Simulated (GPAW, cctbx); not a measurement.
# Tl4I2O: deformation density and structure factors from DFT

Question: by how much does bonding change the X-ray structure factors of Tl4I2O, how firmly does DFT give the change, and what does a routine refinement make of it?

The start was made by putting kin elements into a known structure type; the compound need not exist, or be stable, in this form. All numbers below are calculated.

### 1. Find the equilibrium geometry

The density hangs on the geometry, so cell and atoms are relaxed first, with the symmetry held. The cutoff is set higher than for the density because stress converges slowly with plane waves.

Settings: GPAW 26.7.0, PBE, 900 eV, 3×3×3 k-points, Fermi–Dirac width 0.05 eV, BFGS to 0.03 eV/Å.

```text
cell
1.0
     0.000000000   -5.227000000    0.000000000
     5.227000000    0.000000000    0.000000000
    -2.613500000    2.613500000    8.475000000
Tl I O
4 2 1
Direct
0.842100000 0.842100000 0.684200000
0.157900000 0.157900000 0.315800000
0.000000000 0.500000000 0.000000000
0.500000000 0.000000000 0.000000000
0.645200000 0.645200000 0.290400000
0.354800000 0.354800000 0.709600000
0.000000000 0.000000000 0.000000000
```

```console
$ OMP_NUM_THREADS=1 mpirun -n 4 gpaw python run.py > gpaw.log
```

```text
BFGS:    0      -21.669077        0.672800
BFGS:    1      -21.689754        0.647691
BFGS:    2      -21.921988        0.284902
BFGS:    3      -22.017823        0.243610
...
BFGS:   10      -22.071983        0.052480
BFGS:   11      -22.072149        0.047224
BFGS:   12      -22.072881        0.023540
cell  5.4676 5.4676 9.8055  106.19 106.19 90.00
volume 269.387 A^3, largest force 0.022 eV/A, largest stress 0.01 GPa
```

The cell moved far, while the k-mesh and basis were chosen for the start, so the final shape may be somewhat biased.

After 12 steps the volume has changed by +16.3 % and the energy by -0.404 eV; the largest stress left is 0.01 GPa. It took 10 min on 4 cores of Arm Neoverse V2 (shared host), peak memory 2.4 GiB.

Relaxed structure: I4/mmm (no. 139), a = 5.4676 Å, b = 5.4676 Å, c = 18.0221 Å, α = 90.00°, β = 90.00°, γ = 90.00°.

```
atom  mult.    x    y       z
 Tl1      4  1/2  1/2  0.3642
 Tl2      4  1/2    0       0
  I1      4  1/2  1/2  0.1340
  O1      2    0    0       0
```

### 2. Density and charge transfer

X-rays see the whole electron density, so the PAW density is rebuilt with its core regions. Subtracting spherical free atoms from the same code cancels the cores and leaves the deformation density Δρ, the part due to bonding.

Settings: PBE, 550 eV, 4×4×4 k-points, Fermi–Dirac width 0.05 eV; primitive cell of 7 atoms.

```console
$ OMP_NUM_THREADS=1 mpirun -n 4 gpaw python run.py > gpaw.log
```

```text
|iter:   1|       0s |  -25.155768 | -0.81 |       |
|iter:   2|       6s |  -24.029831 | -1.91 | -1.26 |
|iter:   3|      12s |  -22.022249 | -0.86 | -1.31 |
...
|iter:   9|      49s |  -21.828820c| -6.19 | -3.90 |
|iter:  10|      56s |  -21.828819c| -7.17 | -4.46c|
|iter:  11|      61s |  -21.828819c| -7.60c| -4.90c|
```

```text
gpts.py:43: UserWarning: Initial realspace grid (30,30,54) inconsistent with symmetries.
gpts.py:43: UserWarning: Initial realspace grid (30,30,54) inconsistent with symmetries.
gpts.py:43: UserWarning: Initial realspace grid (30,30,54) inconsistent with symmetries.
gpts.py:43: UserWarning: Initial realspace grid (30,30,54) inconsistent with symmetries.
gpts.py:70: UserWarning: Using symmetrized grid: (54,54,54).
gpts.py:70: UserWarning: Using symmetrized grid: (54,54,54).
gpts.py:70: UserWarning: Using symmetrized grid: (54,54,54).
gpts.py:70: UserWarning: Using symmetrized grid: (54,54,54).
grid (108, 108, 108)  electrons 438.000  moved by bonding 1.276 e
deformation density beyond 0.5 A of the nuclei: max 0.145, min -0.062 e/A^3
atom        x       y       z   Voronoi charge  moment
Tl1    0.8642  0.8642  0.7284      0.272       0.00
Tl2    0.1358  0.1358  0.2716      0.272       0.00
Tl3    0.0000  0.5000  0.0000      0.221       0.00
Tl4    0.5000  0.0000  0.0000      0.221       0.00
I 5    0.6340  0.6340  0.2680     -0.219       0.00
I 6    0.3660  0.3660  0.7320     -0.219       0.00
O 7    0.0000  0.0000  0.0000     -0.549       0.00
mean inner potential of superposed free atoms 13.165 V
total magnetic moment 0.000 muB
```

Deformation density in a plane through the shortest contact of the Tl atom at the origin, in 0.01 e/Å³ (clipped at ±99); x from -1.6 to 4.0 Å, y from 2.4 down to -2.4 Å:

```text
  0   0   0   0  -1  -1  -1  -1  -1   1   .   .   0  -2  -1  -1
  0   0  -1  -1  -1  -1  -1  -1  -1  -2   2   4  -1  -1  -1  -1
  0  -1  -1  -1  -1  -1  -1  -1  -1  -1  -1  -1  -1  -1  -1  -1
  0   0   0  -1  -1  -2  -2  -2   0   1   2   3   2   0  -1  -2
  0   0   1  -1   0  -1  -4  -2   1   5   9   9   7   3   0  -3
  0   2   2   1   .  -1  -1  -3   4   9  11   .  11   8   0  -6
  1   3   5  -3   .   .   4  -4   5  11   .   .   5   9   0  -5
  0   2   2   2   .  -1  -1  -3   4   9  11   .  12   8   0  -6
  0   0   1  -1   0  -1  -4  -2   1   5   9   9   7   3   0  -3
  0   0   0  -1  -1  -2  -2  -2   0   1   2   3   2   0  -1  -2
  0  -1  -1  -1  -1  -1  -1  -1  -1  -1  -1  -1  -1  -1  -1  -1
  0   0  -1  -1  -1  -1  -1  -1  -1  -2   2   4  -1  -1  -1  -1
  0   0   0   0  -1  -1  -1  -1  -1   1   .   .   0  -2  -1  -1
```

Atoms in or within 0.15 Å of the plane: Tl (0.0, 0.0), O (2.5, 0.0) Å. Dots mark points within about 0.45 Å of a nucleus; large values next to them are atomic features.

O gains most (-0.55 e) and Tl loses most (+0.25 e), in averages over each element's sites, as electronegativity suggests. Such charges fall far short of formal ones, since overlapping free atoms already put density on their neighbours. Along the shortest contact from the Tl atom at the map's origin, Tl–O at 2.45 Å, Δρ is 0.00 e/Å³ at the midpoint and highest, +0.11, 1.83 Å from Tl (points within 0.5 Å of a nucleus left out): little sits at the middle, as in a polar contact, whose build-up shifts to the more electronegative atom. Point values carry grid noise of about 0.01 e/Å³. The run needed 11 iterations, 80 s.

### 3. Structure factors

The Fourier components of Δρ, added to those of the free atoms, give the static X-ray structure factors; the Mott–Bethe relation turns them into the Fourier components V of the potential that fast electrons feel.

```text
static structure factors of the conventional cell: F in electrons, V (Mott-Bethe) in volts
   h  k  l      d  |F| table  |F| free   |F| DFT   change   |V| free  |V| DFT  change %
   0  0  2  9.0110   267.251   267.094   267.432    0.338     3.525    3.291     -6.6
   1  0  1  5.2321    85.670    85.469    85.708    0.239     0.550    0.494    -10.1
   0  0  4  4.5055   163.384   163.524   162.788   -0.736     2.623    2.751      4.8
   1  0  3  4.0436    81.632    81.545    80.317   -1.229     0.016    0.187        -
   1  1  0  3.8662   202.208   202.221   203.610    1.389     3.278    3.102     -5.4
   1  1  2  3.5530   342.190   342.179   341.538   -0.641     3.611    3.680      1.9
   1  0  5  3.0093    25.166    25.158    23.961   -1.197     0.277    0.184    -33.3
   0  0  6  3.0037   471.490   471.327   472.328    1.001     5.192    5.115     -1.5
   1  1  4  2.9340   719.986   720.003   719.378   -0.625     7.815    7.861      0.6
   2  0  0  2.7338   747.513   747.358   748.032    0.674     8.179    8.136     -0.5
   2  0  2  2.6161   232.730   232.551   233.011    0.460     2.308    2.282     -1.2
   2  1  1  2.4230    78.982    78.753    79.381    0.627     0.453    0.422     -6.9
   1  1  6  2.3720    97.747    97.706    97.234   -0.472     0.542    0.565      4.2
   2  0  4  2.3372   140.908   141.097   140.448   -0.650     1.748    1.778      1.7
```

The largest X-ray change is +1.39 e on 110, 0.7 % of |F|. For electrons V goes as (Z − F)/g², so a change of F counts against Z − F, which is small at low angle and wherever the atoms' terms cancel: |V| of 105 moves by -33.3 % (0.28 to 0.18 V) against -4.8 % in |F|. The last three rows still change by up to 0.65 e; the table stops while the angles are still low. The tabulated Hartree–Fock atoms differ from the free DFT atoms by up to 0.23 e, so the choice of reference atom matters too.

### 4. How cheap can the run be?

Cutoff and k-mesh: one is changed at a time, to find what the result needs.

```csv
run,ΔF 110 (e),ΔF 103 (e),ΔF 105 (e),q(O) (e),moved (e),time
550 eV 4×4×4,+1.389,-1.229,-1.197,-0.549,1.276,80 s
250 eV 4×4×4,+1.188,-1.061,-0.935,-0.506,1.649,23 s
350 eV 4×4×4,+1.343,-1.192,-1.139,-0.535,1.299,38 s
750 eV 4×4×4,+1.391,-1.230,-1.199,-0.546,1.284,2.2 min
550 eV 2×2×2,+1.475,-1.275,-1.240,-0.567,1.338,37 s
550 eV 3×3×3,+1.371,-1.219,-1.187,-0.545,1.265,40 s
```

Within 0.03 e of the base on all three: 550 eV 3×3×3 and 750 eV 4×4×4; the cheapest takes 0.50 of the base's time. The largest error, 0.262 e, comes with 250 eV 4×4×4. The moved charge is off by up to 29 % among these runs. Times are from shared hosts.

### 5. What a spherical-atom refinement makes of it

Routine crystallography fits spherical atoms. To see the bias, intensities are simulated from tabulated atoms plus the DFT change ΔF, so that bonding alone can misfit (12376 reflections of the full sphere, merged to the counts below, to 0.45 Å, 0.5 % proportional noise plus counting noise, assumed isotropic U as listed, Δρ smeared by the mean U) and refined with cctbx over different ranges.

```
                    range  data      R1  GooF  U Tl1 (true 0.0046)  U Tl2 (true 0.0046)  U I1 (true 0.0055)  U O1 (true 0.01)  largest shift (Å)  Δρ max, min (e/Å³)
                 all data   962  0.0040  0.97               0.0046               0.0046              0.0055            0.0101             0.0000         0.53, -0.44
 low resolution, d > 0.84   178  0.0027  0.97               0.0046               0.0046              0.0055            0.0097             0.0000         0.17, -0.17
     high order, d < 0.75   724  0.0048  0.98               0.0046               0.0046              0.0055            0.0101             0.0000         0.51, -0.39
occupancies free, d > 0.7   282  0.0028  0.93               0.0046               0.0046              0.0055            0.0115             0.0002         0.32, -0.27
```

With all data GooF is 0.97, so at this noise the bonding hardly shows; the top residual peak lies 1.07 Å from O and 1.37 Å from Tl, between them. No U is off by more than 3 s.u. at low resolution. With Tl1 held at 1 and the scale free, the other occupancies refine to Tl2 1.000(0.001), I1 1.000(0.001) and O1 1.029(0.010), within three s.u. of full.

### 6. Answer

Bonding moves 1.28 e in the primitive cell of Tl4I2O and changes the structure factors of the conventional cell in the table above by at most 1.39 e (110, 0.7 %), and among reflections above 2 % of the strongest by up to 4.8 % (105). The shortest bond, Tl–O, has Δρ = 0.00 e/Å³ at its midpoint, low for a shared bond; with the charge transfer this is a polar contact. Within 0.03 e of the base on all three: 550 eV 3×3×3 and 750 eV 4×4×4; the cheapest takes 0.50 of the base's time. The largest error, 0.262 e, comes with 250 eV 4×4×4. The moved charge is off by up to 29 % among these runs. With all data GooF is 0.97, so at this noise the bonding hardly shows. Limits: static density, frozen cores, no spin–orbit coupling.

[Outputs are excerpts: Python notices, other lines and further rows are left out; steps that failed or that the build refused (PBEsol, TPSS) are not shown.]

[Logs are printed without paths, hosts, clocks, repeated set-up lines and the standing remarks that a program may print on its own settings, such as how far it seeks lower states.]
